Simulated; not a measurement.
# MgBiS3 (built on the sites of a database entry of BaBiO3): a soft mode frozen in

Which phase does MgBiS3 (built on the sites of a database entry of BaBiO3) fall into along its unstable mode, and how much energy does it gain?

Method: DFT RPBE, scalar-relativistic, plane waves, PAW.

The structure was built from a prototype and need not be the compound's stable phase.

**1. Starting point**

It takes space group Pm-3m (No. 221, cubic). The conventional cell has a = 5.224 Å, b = 5.224 Å, c = 5.224 Å, α = 90.00°, β = 90.00°, γ = 90.00°. Nearest to Mg lie 12 S at 3.69 Å. Bi has 6 S at 2.61 Å nearest. S has 2 Bi at 2.61 Å nearest. Farther neighbours and most contacts between anions are not listed.

**2. Phonons on a q mesh**

The cell comes from relaxations at this level that are not shown. Stability and thermal properties need the whole zone. Linear response on a 2×2×2 q mesh gives force constants as far as a supercell of that size would.

The input, input.yaml:

```yaml
crystal:
  lattice:
    - [5.2242540258, 0.0, 0.0]
    - [0.0, 5.2242540258, 0.0]
    - [0.0, 0.0, 5.2242540258]
  atoms:
    - { symbol: Mg, position: [0.5, 0.5, 0.5] }
    - { symbol: Bi, position: [0.0, 0.0, 0.0] }
    - { symbol: S, position: [0.0, 0.5, 0.0] }
    - { symbol: S, position: [0.5, 0.0, 0.0] }
    - { symbol: S, position: [0.0, 0.0, 0.5] }
kpoints:
  mp_grid: { grid: [8, 8, 8] }
hamiltonian:
  xc: rpbe
scf:
  occupations: { method: methfessel_paxton, width: 0.2 }
output:
  eigenvalues: true
phonons:
  method: dfpt
  qmesh: [2, 2, 2]
  temperatures: { t_max: 1000, t_step: 50 }
  qpath:
    path:
      - [[0.0, 0.0, 0.0], [0.0, 0.5, 0.0], [0.5, 0.5, 0.0], [0.0, 0.0, 0.0], [0.5, 0.5, 0.5], [0.0, 0.5, 0.0]]
      - [[0.5, 0.5, 0.5], [0.5, 0.5, 0.0]]
    npoints: 10
```

Run with:

```sh
$ dft run input.yaml --threads 8 --pin off --max-ram 14336MiB --backend cpu --events-out ev --progress --plain --runs-dir out
```

Numbers of over 12 decimals in the logs are rounded to 6 here.

Log:

```text
Engine: dft, x86_64-unknown-linux-gnu
Pseudopotentials: kind: paw
Pseudopotential: Mg, paw, valence charge 10, recommended cutoff 420 eV (normal), Mg.paw
Pseudopotential: Bi, paw, valence charge 15, recommended cutoff 420 eV (normal), Bi.paw
Pseudopotential: S, paw, valence charge 6, recommended cutoff 420 eV (normal), S.paw
Functional definition: RPBE
  parameter kappa = 0.804
  parameter beta = 0.066725
  exchange = rpbe_x(kappa = kappa, mu = beta*pi^2/3)
  correlation = pbe_c(beta = beta)
Crystal: 5 atoms, lattice volume = 142.585 Å³
Basis set: ecut = 420 eV, 2801 PW (Γ), exchange–correlation on 72×72×72 points (8 copies of the dense FFT grid, shifted against one another)
Bands: 27, of which v1, the nominal top of the filled ones, is band 22 counted from 1 (21 counted from 0)
Symmetry: 48 space group operations
k-points: 35 of 512
Non-local potential: Mg, projectors of the file, l = 0: 3, l = 1: 2, l = 2: 1
Non-local potential: Bi, projectors of the file, l = 0: 2, l = 1: 2, l = 2: 2, l = 3: 2
Non-local potential: S, projectors of the file, l = 0: 2, l = 1: 2, l = 2: 2
PAW form: soft (Blöchl's): semilocal exchange-correlation on the pseudo side does not see the compensation charge
PAW frozen core: Mg, regenerated for the run's functional, and the local potential with it (the file was generated under x = pbe(κ = 0.804, μ = 0.219515), c = pbe(β = 0.066725))
PAW frozen core: Bi, regenerated for the run's functional, and the local potential with it (the file was generated under x = pbe(κ = 0.804, μ = 0.219515), c = pbe(β = 0.066725))
PAW frozen core: S, regenerated for the run's functional, and the local potential with it (the file was generated under x = pbe(κ = 0.804, μ = 0.219515), c = pbe(β = 0.066725))
PAW one-centre angular grid: Mg, 110 points (default); XC on 64 Gauss nodes
PAW one-centre angular grid: Bi, 590 points (default); XC on 64 Gauss nodes
PAW one-centre angular grid: S, 110 points (default); XC on 64 Gauss nodes
Initial density: superposition of atomic densities (neutral atoms: chi_scale 0, normalization atom), corrected by the library's trained network
Initial wavefunctions: pseudopotential atomic-orbital guess
Functional: x = rpbe, c = pbe(β = 0.066725)
SCF iter   1: F=—  HF=-17054.264198 eV  |F-HF|=—  |Δ(HF+E_count)|=         —  Δρ=3.57e-3  dr2=6.80e-2  ethr=1.77e-3  ⟨swp⟩=6.4  Hψ=4465  notcnv=0
preconditioner: auto → Kerker (q_TF=auto, 2.234 Å⁻¹)  [metal: Δε(μ)=0.018 eV  Ē_g=8.273 eV  σ=0.200 eV  W_gap=0.07  n_scr=26 (ndim 8)  ℏωp=15.5 eV  f_vac=0.006  D(μ)=3.83/eV (n_scr^D=26)]
SCF iter   2: F=—  HF=-17054.255197 eV  |F-HF|=—  |Δ(HF+E_count)|=   9.00e-3  S|Δr|=    0.00e0  Δρ=2.49e-3  dr2=3.62e-2  ethr=1.58e-4  ⟨swp⟩=1.0  Hψ=1225  notcnv=0  defer=4
SCF iter   3: F=—  HF=-17054.247191 eV  |F-HF|=—  |Δ(HF+E_count)|=   8.01e-3  S|Δr|=    0.00e0  Δρ=6.61e-4  dr2=1.88e-3  ethr=8.41e-5  ⟨swp⟩=2.0  Hψ=1098  notcnv=0  defer=4
SCF iter   4: F=—  HF=-17054.246718 eV  |F-HF|=—  |Δ(HF+E_count)|=   4.74e-4  S|Δr|=    0.00e0  Δρ=2.70e-4  dr2=1.60e-4  ethr=4.38e-6  ⟨swp⟩=2.2  Hψ=1595  notcnv=0  defer=4
SCF iter   5: F=—  HF=-17054.246693 eV  |F-HF|=—  |Δ(HF+E_count)|=   2.43e-5  S|Δr|=    0.00e0  Δρ=7.05e-5  dr2=1.07e-5  ethr=3.71e-7  ⟨swp⟩=2.2  Hψ=1560  notcnv=0  defer=4
SCF iter   6: F=—  HF=-17054.246687 eV  |F-HF|=—  |Δ(HF+E_count)|=   6.16e-6  S|Δr|=    0.00e0  Δρ=2.98e-5  dr2=2.77e-6  ethr=2.50e-8  ⟨swp⟩=2.6  Hψ=1759  notcnv=0  defer=4
SCF iter   7: F=—  HF=-17054.246703 eV  |F-HF|=—  |Δ(HF+E_count)|=   1.61e-5  S|Δr|=    0.00e0  Δρ=7.72e-6  dr2=2.08e-7  ethr=6.43e-9  ⟨swp⟩=2.4  Hψ=1417  notcnv=0  defer=10
SCF iter   8: F=—  HF=-17054.246703 eV  |F-HF|=—  |Δ(HF+E_count)|=   1.85e-7  S|Δr|=    0.00e0  Δρ=2.80e-6  dr2=2.50e-8  ethr=4.83e-10  ⟨swp⟩=2.0  Hψ=1355  notcnv=0  defer=10
SCF iter   9: F=—  HF=-17054.246703 eV  |F-HF|=—  |Δ(HF+E_count)|=   2.64e-8  S|Δr|=    0.00e0  Δρ=8.73e-7  dr2=3.94e-9  ethr=5.82e-11  ⟨swp⟩=2.1  Hψ=1273  notcnv=0  defer=10
SCF iter  10: F=—  HF=-17054.246703 eV  |F-HF|=—  |Δ(HF+E_count)|=   1.63e-9  S|Δr|=    0.00e0  Δρ=2.82e-7  dr2=2.00e-10  ethr=9.17e-12  ⟨swp⟩=2.0  Hψ=1164  notcnv=0  defer=10
SCF iter  11: F=-17054.246703 eV  HF=-17054.246703 eV  |F-HF|=7.28e-12  |Δ(HF+E_count)|=  4.22e-10  S|Δr|=    0.00e0  Δρ=6.24e-8  dr2=9.32e-12  ethr=1.00e-12  ⟨swp⟩=9.5  Hψ=5705  notcnv=0
SCF 1 converged in 11 iterations: F = -17054.246703 eV  dr2 = 9.32e-12
  greatest PAW one-centre occupation: 1.000 electrons in one spin orbital (limit 2), on the Mg atom at site 0 (counted from 0), in its partial waves of l = 0
phonons: the bands overlap, so this run is a metal and interpolates without the dipole-dipole term. If the crystal is really an insulator or semiconductor, its LO-TO splitting is missing
NSCF: frozen V_eff on 35 k-points
NSCF: frozen V_eff on 125 k-points
DFPT response loops at q = (0, 0, 0) (fractional): preconditioner auto → Kerker (q_TF=auto, 2.234 Å⁻¹) (partly filled bands, converged f_vac=0.003); β = 1.00, the filter's whole step (`scf.mixing.beta` (0.50) is not read by the response loops under this deck's `scf.mixing.preconditioner`; to damp them name `kerker` or `kerker_dos`, under which they read `scf.mixing.beta`, and type it under 1.00, their step now; both keys bind the ground state too); Broyden in place of MSR1
NSCF: frozen V_eff on 250 k-points
DFPT response loops at q = (0, 0, -0.5) (fractional): mixed as the last ones told, above
NSCF: frozen V_eff on 250 k-points
DFPT response loops at q = (0, -0.5, -0.5) (fractional): mixed as the last ones told, above
NSCF: frozen V_eff on 250 k-points
DFPT response loops at q = (-0.5, -0.5, -0.5) (fractional): mixed as the last ones told, above
SCF converged after 11 iterations
Stability not checked: this state was not tested for a lower state beside it, because cold or Methfessel-Paxton smearing, or corrected tetrahedra, fill the levels in a way that the test cannot read (fill_not_monotonic; see scf.lower_state_search)
Free energy (F): -17054.246703 eV
Harris-Foulkes:  -17054.246703 eV  (|F-HF|=7.28e-12)
Internal energy: -17054.237570 eV  (E = F + TS)
E sigma→0 (E₀):  -17054.244420 eV
Entropy (-TS):   -0.009133 eV (-1.827 meV/atom)
Fermi energy:    4.631095 eV
--- Per-component energies (eV) ---
  E_band       = -578.438482
  E_kinetic    = 691.296880
  E_local      = -4107.198559  (includes V_loc(G=0)·N_el)
  E_nonlocal   = 743.953650
  E_hartree    = 1432.661360
  E_xc         = -468.279930
  E_vxc        = -437.808162  (∫ρ·V_xc dr)
  E_paw        = -12788.097897  (= ΣΔE_a)
  E_vpaw       = -334.004559  (= ΣTr[D̂ρ^β])
  E_aug_tail   = -0.000426  (compensation charges beyond the density's cutoff)
  E_ewald      = -2558.495293
  E_core_change = -0.077355  (= ΣΔE_core)
  E_smearing   = -0.009133  (= −TS)
  E_closure    = -0.000000  (closes the sum)
  Σ components = -17054.246703   (vs F -17054.246703, Δ=0.00e0)
--- Band table (eV; the first three rows and the last of 35) ---
  k-point 0: bands = [... 18 lower, 3.7167, 3.8471, 3.8471, 3.8471, 4.3013, 10.3506, 10.3506, 10.4770, ... 1 higher]
  k-point 1: bands = [... 18 lower, 3.6744, 3.7968, 3.8206, 3.8206, 4.7603, 9.7230, 10.0644, 10.0644, ... 1 higher]
  k-point 2: bands = [... 18 lower, 3.5141, 3.6815, 3.8177, 3.8177, 5.4357, 8.8637, 9.7686, 9.7686, ... 1 higher]
  k-point 34: bands = [... 18 lower, 4.3775, 4.7918, 4.7918, 4.7918, 6.3789, 6.3789, 6.3789, 6.9061, ... 1 higher]
--- Phonons (Γ-DFPT): 4 representative perturbations + reference (Σ response iterations 12) ---
  ASR residual: 3.257e-5 → 0.000e0 eV/Å²; symmetrization residual: 4.395e-6 eV/Å²
  ASR residual per site (eV/Å²): 2.03e-5 8.40e-7 3.26e-5 3.26e-5 3.26e-5
  Γ frequencies (cm⁻¹): -192.88 -192.88 -192.88 -178.11 -178.11 -178.11 0.00 0.00 0.00 26.49 26.49 26.49 265.80 265.80 265.80
--- Phonons (arbitrary-q DFPT): 4 irreducible q on the 2×2×2 mesh ---
  q = [0.0000, 0.0000, 0.0000] (star 1, of the zone-centre solve; hermiticity 1.17e-6, symmetrization 4.34e-12): -192.88 -192.88 -192.88 -178.11 -178.11 -178.11 0.00 0.00 0.00 26.49 26.49 26.49 265.80 265.80 265.80
  q = [0.0000, 0.0000, -0.5000] (star 3, 9 solved perturbations in 975 linear systems a pass and spin channel, the states on 125 of 512 k-point pairs; hermiticity 5.70e-7, symmetrization 3.78e-8): -183.09 -183.09 -172.37 -127.75 -127.75 -121.72 -105.71 -57.79 -57.79 32.39 32.39 116.66 270.96 270.96 332.58
  q = [0.0000, -0.5000, -0.5000] (star 3, 9 solved perturbations in 975 linear systems a pass and spin channel, the states on 125 of 512 k-point pairs; hermiticity 1.22e-6, symmetrization 2.34e-8): -186.60 -186.60 -171.69 -140.56 -119.41 -119.41 -40.26 4.74 4.74 43.82 123.17 123.17 277.60 320.83 335.97
  q = [-0.5000, -0.5000, -0.5000] (star 1, 4 solved perturbations in 350 linear systems a pass and spin channel, the states on 125 of 512 k-point pairs; hermiticity 9.96e-7, symmetrization 8.62e-8): -191.55 -191.55 -191.55 -172.99 -172.99 -172.99 106.89 106.89 106.89 125.64 125.64 125.64 320.11 320.11 341.03
  sum rule: each row above includes the acoustic sum rule's correction from the zone centre's row sums; it moved no ω² by more than (0.53 cm⁻¹)²
  mesh force constants: q→R imaginary residual 5.23e-18; ASR residual 3.257e-5 → 0.000e0 eV/Å²; symmetrization residual 1.421e-14 eV/Å²
  interpolated dispersion: 62 rows × 15 modes
  density of states and harmonic sums: on the 12×12×12 q-mesh, interpolated from the force constants of a 2×2×2 supercell (no non-analytic term)
  largest difference from the sums on the solved wave vectors: F 1.01e-1 eV, S 1.43e-4 and C_V 2.47e-5 eV/K
  zero-point energy: 0.076269 eV/cell   skipped modes (ω ≤ 0): 634, of them read as no rigid motion or as one in doubt: 631 (7.587e0 modes/cell left out, lowest -192.88 cm⁻¹)   left out of the sums: 5.06e-1 of the cell's modes: C_V's classical limit lies that fraction below 3 k_B per atom; for a crystal, a wire or a layer, F and S can be off by more, and a phonons.interpolated_qmesh denser along its periods is the remedy for the sampling
```

Elapsed: 86 s, on 8 threads of Intel Xeon Platinum 8488C (Sapphire Rapids), shared host; peak memory 1.6 GiB; 10 min of CPU time.

In the SCF lines HF is the Harris–Foulkes energy and dr2 the Hartree energy of the density residual, in eV; the loop may stop once dr2 is under the threshold and the program's other checks hold. Hψ counts applications of the Hamiltonian.

Numbers from this step:

* volume per atom: 28.52 Å³
* gap on the k-mesh: 0 eV
* sum-rule residual before enforcement: 3.26e-5 eV/Å²
* lowest frequency on the path: -192.9 cm⁻¹
* point group: m-3m
* highest frequency on the path or at a solved wavevector: 341.0 cm⁻¹
* highest optical mode at the zone centre (no LO-TO term): 265.8 cm⁻¹
* lowest optical zone-centre mode: -192.9 cm⁻¹
* lowest mode on the q mesh (acoustic modes at Γ apart): -192.9 cm⁻¹

Frequencies (cm⁻¹) solved at each irreducible wavevector; negative means imaginary. Frequencies by wavevector, by row:

| q in reciprocal lattice units | star | mode 1 | mode 2 | mode 3 | mode 4 | mode 13 | mode 14 | mode 15 |
| --- | --- | --- | --- | --- | --- | --- | --- | --- |
| 0 0 0 | 1 | -192.9 | -192.9 | -192.9 | -178.1 | 265.8 | 265.8 | 265.8 |
| 0 0 -0.5 | 3 | -183.1 | -183.1 | -172.4 | -127.8 | 271 | 271 | 332.6 |
| 0 -0.5 -0.5 | 3 | -186.6 | -186.6 | -171.7 | -140.6 | 277.6 | 320.8 | 336 |
| -0.5 -0.5 -0.5 | 1 | -191.6 | -191.6 | -191.6 | -173 | 320.1 | 320.1 | 341 |

Interpolated from a 2×2×2 q mesh. The phonon branches at the labelled points (cm⁻¹):

| point | branch 1 | branch 2 | branch 3 | branch 4 | branch 12 | branch 13 | branch 14 | branch 15 |
| --- | --- | --- | --- | --- | --- | --- | --- | --- |
| Γ | -193 | -193 | -193 | -178 | 26 | 266 | 266 | 266 |
| halfway | -188 | -188 | -175 | -169 | 86 | 268 | 268 | 300 |
| X | -183 | -183 | -172 | -128 | 117 | 271 | 271 | 333 |
| halfway | -188 | -170 | -169 | -169 | 120 | 274 | 299 | 332 |
| M | -187 | -187 | -172 | -141 | 123 | 278 | 321 | 336 |
| halfway | -188 | -178 | -172 | -171 | 90 | 271 | 296 | 304 |
| Γ | -193 | -193 | -193 | -178 | 26 | 266 | 266 | 266 |
| halfway | -186 | -186 | -169 | -150 | 92 | 297 | 297 | 309 |
| R | -192 | -192 | -192 | -173 | 126 | 320 | 320 | 341 |
| halfway | -185 | -177 | -176 | -169 | 122 | 298 | 303 | 331 |
| X | -183 | -183 | -172 | -128 | 117 | 271 | 271 | 333 |
| jump to R | -192 | -192 | -192 | -173 | 126 | 320 | 320 | 341 |
| halfway | -188 | -188 | -172 | -172 | 125 | 301 | 320 | 336 |
| M | -187 | -187 | -172 | -141 | 123 | 278 | 321 | 336 |

Symmetry leaves 4 wavevectors to solve. The lowest mode among them, the acoustic zeros apart, lies at Γ and is imaginary, 192.9i cm⁻¹, so the energy falls along it.

**3. The mode frozen in, largest atomic shift 0 Å**

The mode followed lies at q = (-0.5, -0.5, -0.5) with frequency 191.5i cm⁻¹ and is 3-fold degenerate, one of the unstable modes though not the softest. At small amplitude the distorted cell has space group no. 166 by a symmetry search on the positions. The undistorted cell that holds it gives the zero of energy on the same k mesh.

System of this step: MgBiS3 (built on the sites of a database entry of BaBiO3). The structure is cubic, space group Pm-3m (No. 221). Conventional cell: a = 5.224 Å, b = 5.224 Å, c = 5.224 Å, α = 90.00°, β = 90.00°, γ = 90.00°. Mg has 12 S at 3.69 Å nearest. Bi has 6 S at 2.61 Å nearest. Nearest to S lie 2 Bi at 2.61 Å. Farther neighbours and most contacts between anions are not listed.

The input, input.yaml:

```yaml
crystal:
  lattice:
    - [5.2242540258, 5.2242540258, 0.0]
    - [5.2242540258, 0.0, 5.2242540258]
    - [5.2242540258, 0.0, -5.2242540258]
  atoms:
    - { symbol: Mg, position: [0.5, 0.25, 0.75] }
    - { symbol: Mg, position: [0.5, 0.75, 0.25] }
    - { symbol: Bi, position: [0.0, 0.0, 0.0] }
    - { symbol: Bi, position: [0.0, 0.5, 0.5] }
    - { symbol: S, position: [0.5, 0.75, 0.75] }
    - { symbol: S, position: [0.5, 0.25, 0.25] }
    - { symbol: S, position: [0.0, 0.25, 0.25] }
    - { symbol: S, position: [0.0, 0.75, 0.75] }
    - { symbol: S, position: [0.0, 0.75, 0.25] }
    - { symbol: S, position: [0.0, 0.25, 0.75] }
kpoints:
  mp_grid: { grid: [8, 8, 8] }
hamiltonian:
  xc: rpbe
scf:
  occupations: { method: methfessel_paxton, width: 0.2 }
output:
  forces: true
  stress: true
  eigenvalues: true
```

Log:

```text
[...]
Crystal: 10 atoms, lattice volume = 285.169 Å³
Basis set: ecut = 420 eV, 5601 PW (Γ), exchange–correlation on 100×100×100 points (8 copies of the dense FFT grid, shifted against one another)
Bands: 53, of which v1, the nominal top of the filled ones, is band 43 counted from 1 (42 counted from 0)
Symmetry: 96 space group operations
[...]
k-points: 29 of 512
[...]
k-point 0: bands = [... 39 lower, 3.8488, 4.2984, 4.3739, 4.7938, 4.7938, 4.7938, 6.3837, 6.3837, ... 6 higher]
  k-point 1: bands = [... 39 lower, 3.8788, 4.5143, 4.6624, 4.6875, 4.6875, 4.7498, 5.6746, 6.7846, ... 6 higher]
  k-point 2: bands = [... 39 lower, 3.9664, 4.5208, 4.5208, 4.6293, 4.6590, 4.9834, 5.2019, 7.6342, ... 6 higher]
  k-point 28: bands = [... 39 lower, 3.6081, 4.2826, 4.2826, 4.8338, 4.8338, 5.7284, 5.7284, 7.6347, ... 6 higher]
[key lines of the parts left out:]
SCF converged after 8 iterations
Free energy (F): -34108.462704 eV
Fermi energy:    4.629351 eV
P = ⅓ Tr σ = 0.0585 GPa (0.585 kbar)
```

The job ended after 2.6 s (8 threads; peak memory 1.2 GiB; 19 s of CPU time).

Numbers from this step:

- pressure: 0.05846 GPa
- energy from the undistorted cell: 0 meV/atom

The run ends at a pressure of 0.06 GPa.

**4. The mode frozen in, largest atomic shift 0.6 Å**

The atoms are moved along the unstable eigenvector, the largest shift by 0.6 Å, with the cell fixed.

The input, input.yaml:

```yaml
crystal:
  lattice:
    - [5.2242540258, 5.2242540258, 0.0]
    - [5.2242540258, 0.0, 5.2242540258]
    - [5.2242540258, 0.0, -5.2242540258]
  atoms:
    - { symbol: Mg, position: [0.4336919377, 0.2831540312, 0.7168459688] }
    - { symbol: Mg, position: [0.5663080623, 0.7168459688, 0.2831540312] }
    - { symbol: Bi, position: [0.0, 0.0, 0.0] }
    - { symbol: Bi, position: [0.0, 0.5, 0.5] }
    - { symbol: S, position: [0.5, 0.75, 0.7272468229] }
    - { symbol: S, position: [0.5, 0.25, 0.2727531771] }
    - { symbol: S, position: [-0.0227531771, 0.2727531771, 0.25] }
    - { symbol: S, position: [0.0227531771, 0.7272468229, 0.75] }
    - { symbol: S, position: [-0.0227531771, 0.75, 0.25] }
    - { symbol: S, position: [0.0227531771, 0.25, 0.75] }
kpoints:
  mp_grid: { grid: [8, 8, 8] }
hamiltonian:
  xc: rpbe
scf:
  occupations: { method: methfessel_paxton, width: 0.2 }
output:
  forces: true
  stress: true
  eigenvalues: true
```

Log:

```text
[...]
Crystal: 10 atoms, lattice volume = 285.169 Å³
Basis set: ecut = 420 eV, 5601 PW (Γ), exchange–correlation on 100×100×100 points (8 copies of the dense FFT grid, shifted against one another)
Bands: 53, of which v1, the nominal top of the filled ones, is band 43 counted from 1 (42 counted from 0)
Symmetry: 12 space group operations
[...]
k-points: 65 of 512
[...]
k-point 0: bands = [... 39 lower, 3.8268, 4.6658, 4.6658, 4.7983, 4.8581, 5.1217, 6.3765, 6.4075, ... 6 higher]
  k-point 1: bands = [... 39 lower, 3.8505, 4.5540, 4.6207, 4.7609, 5.0312, 5.2275, 5.6120, 6.7621, ... 6 higher]
  k-point 2: bands = [... 39 lower, 3.9237, 4.3814, 4.4998, 4.6179, 4.8044, 5.4314, 5.5657, 7.5812, ... 6 higher]
  k-point 64: bands = [... 39 lower, 3.9273, 4.0811, 4.1707, 4.1707, 4.5135, 5.9765, 6.1555, 8.1750, ... 6 higher]
[key lines of the parts left out:]
SCF converged after 6 iterations
Free energy (F): -34109.895496 eV
Fermi energy:    4.660479 eV
P = ⅓ Tr σ = 0.5387 GPa (5.387 kbar)
```

Elapsed: 4.9 s, on 8 threads; peak memory 1.5 GiB.

This step gave:

| Item | Value |
| --- | --- |
| pressure | 0.5387 GPa |
| energy from the undistorted cell | -143.4 meV/atom |

The energy, extrapolated to zero smearing, is -143.40 meV/atom against the undistorted cell.

The run ends at a pressure of 0.54 GPa, with forces up to 1.7 eV/Å.

**5. Energy along the mode, all amplitudes (two of the runs are shown above)**

An imaginary frequency means negative curvature, so the energy should fall and then rise again as anharmonic terms take over.

Numbers from this step:

```
depth at the lowest point sampled  : 143.4 meV/atom
largest atomic shift at that point : 0.6 Å
```

Table of energy from the parent by largest atomic shift:

| largest atomic shift (Å) | energy from the parent (meV/atom) |
| --- | --- |
| 0.000 | 0 |
| 0.040 | -0.689 |
| 0.080 | -2.75 |
| 0.140 | -8.42 |
| 0.220 | -20.7 |
| 0.320 | -43.5 |
| 0.450 | -84.1 |
| 0.600 | -143 |

Displacement at unit largest shift by atom:

| atom | x (Å) | y (Å) | z (Å) | size |
| --- | --- | --- | --- | --- |
| Mg1 | -0.577 | -0.577 | 0.577 | 0.999 |
| Mg2 | 0.577 | 0.577 | -0.577 | 0.999 |
| Bi3 | 0.000 | 0.000 | 0.000 | 0.000 |
| Bi4 | 0.000 | 0.000 | 0.000 | 0.000 |
| S5 | -0.198 | 0.000 | 0.198 | 0.280 |
| S6 | 0.198 | 0.000 | -0.198 | 0.280 |
| S7 | 0.000 | -0.198 | 0.198 | 0.280 |
| S8 | 0.000 | 0.198 | -0.198 | 0.280 |
| S9 | -0.198 | -0.198 | 0.000 | 0.280 |
| S10 | 0.198 | 0.198 | 0.000 | 0.280 |

The lowest of the steps tried is the last one, at 0.6 Å, 143 meV/atom below the parent; the bottom of the well need not coincide with a step.

(Continued in part 2 of 2.)

[Logs are printed without paths, hosts, clocks, repeated set-up lines and the standing remarks that a program may print on its own settings, such as how far it seeks lower states.]

[Hosts, paths, dates, database ids (printed as entryN), source tags and the programs' standing remarks are cut or masked in the printed files.]
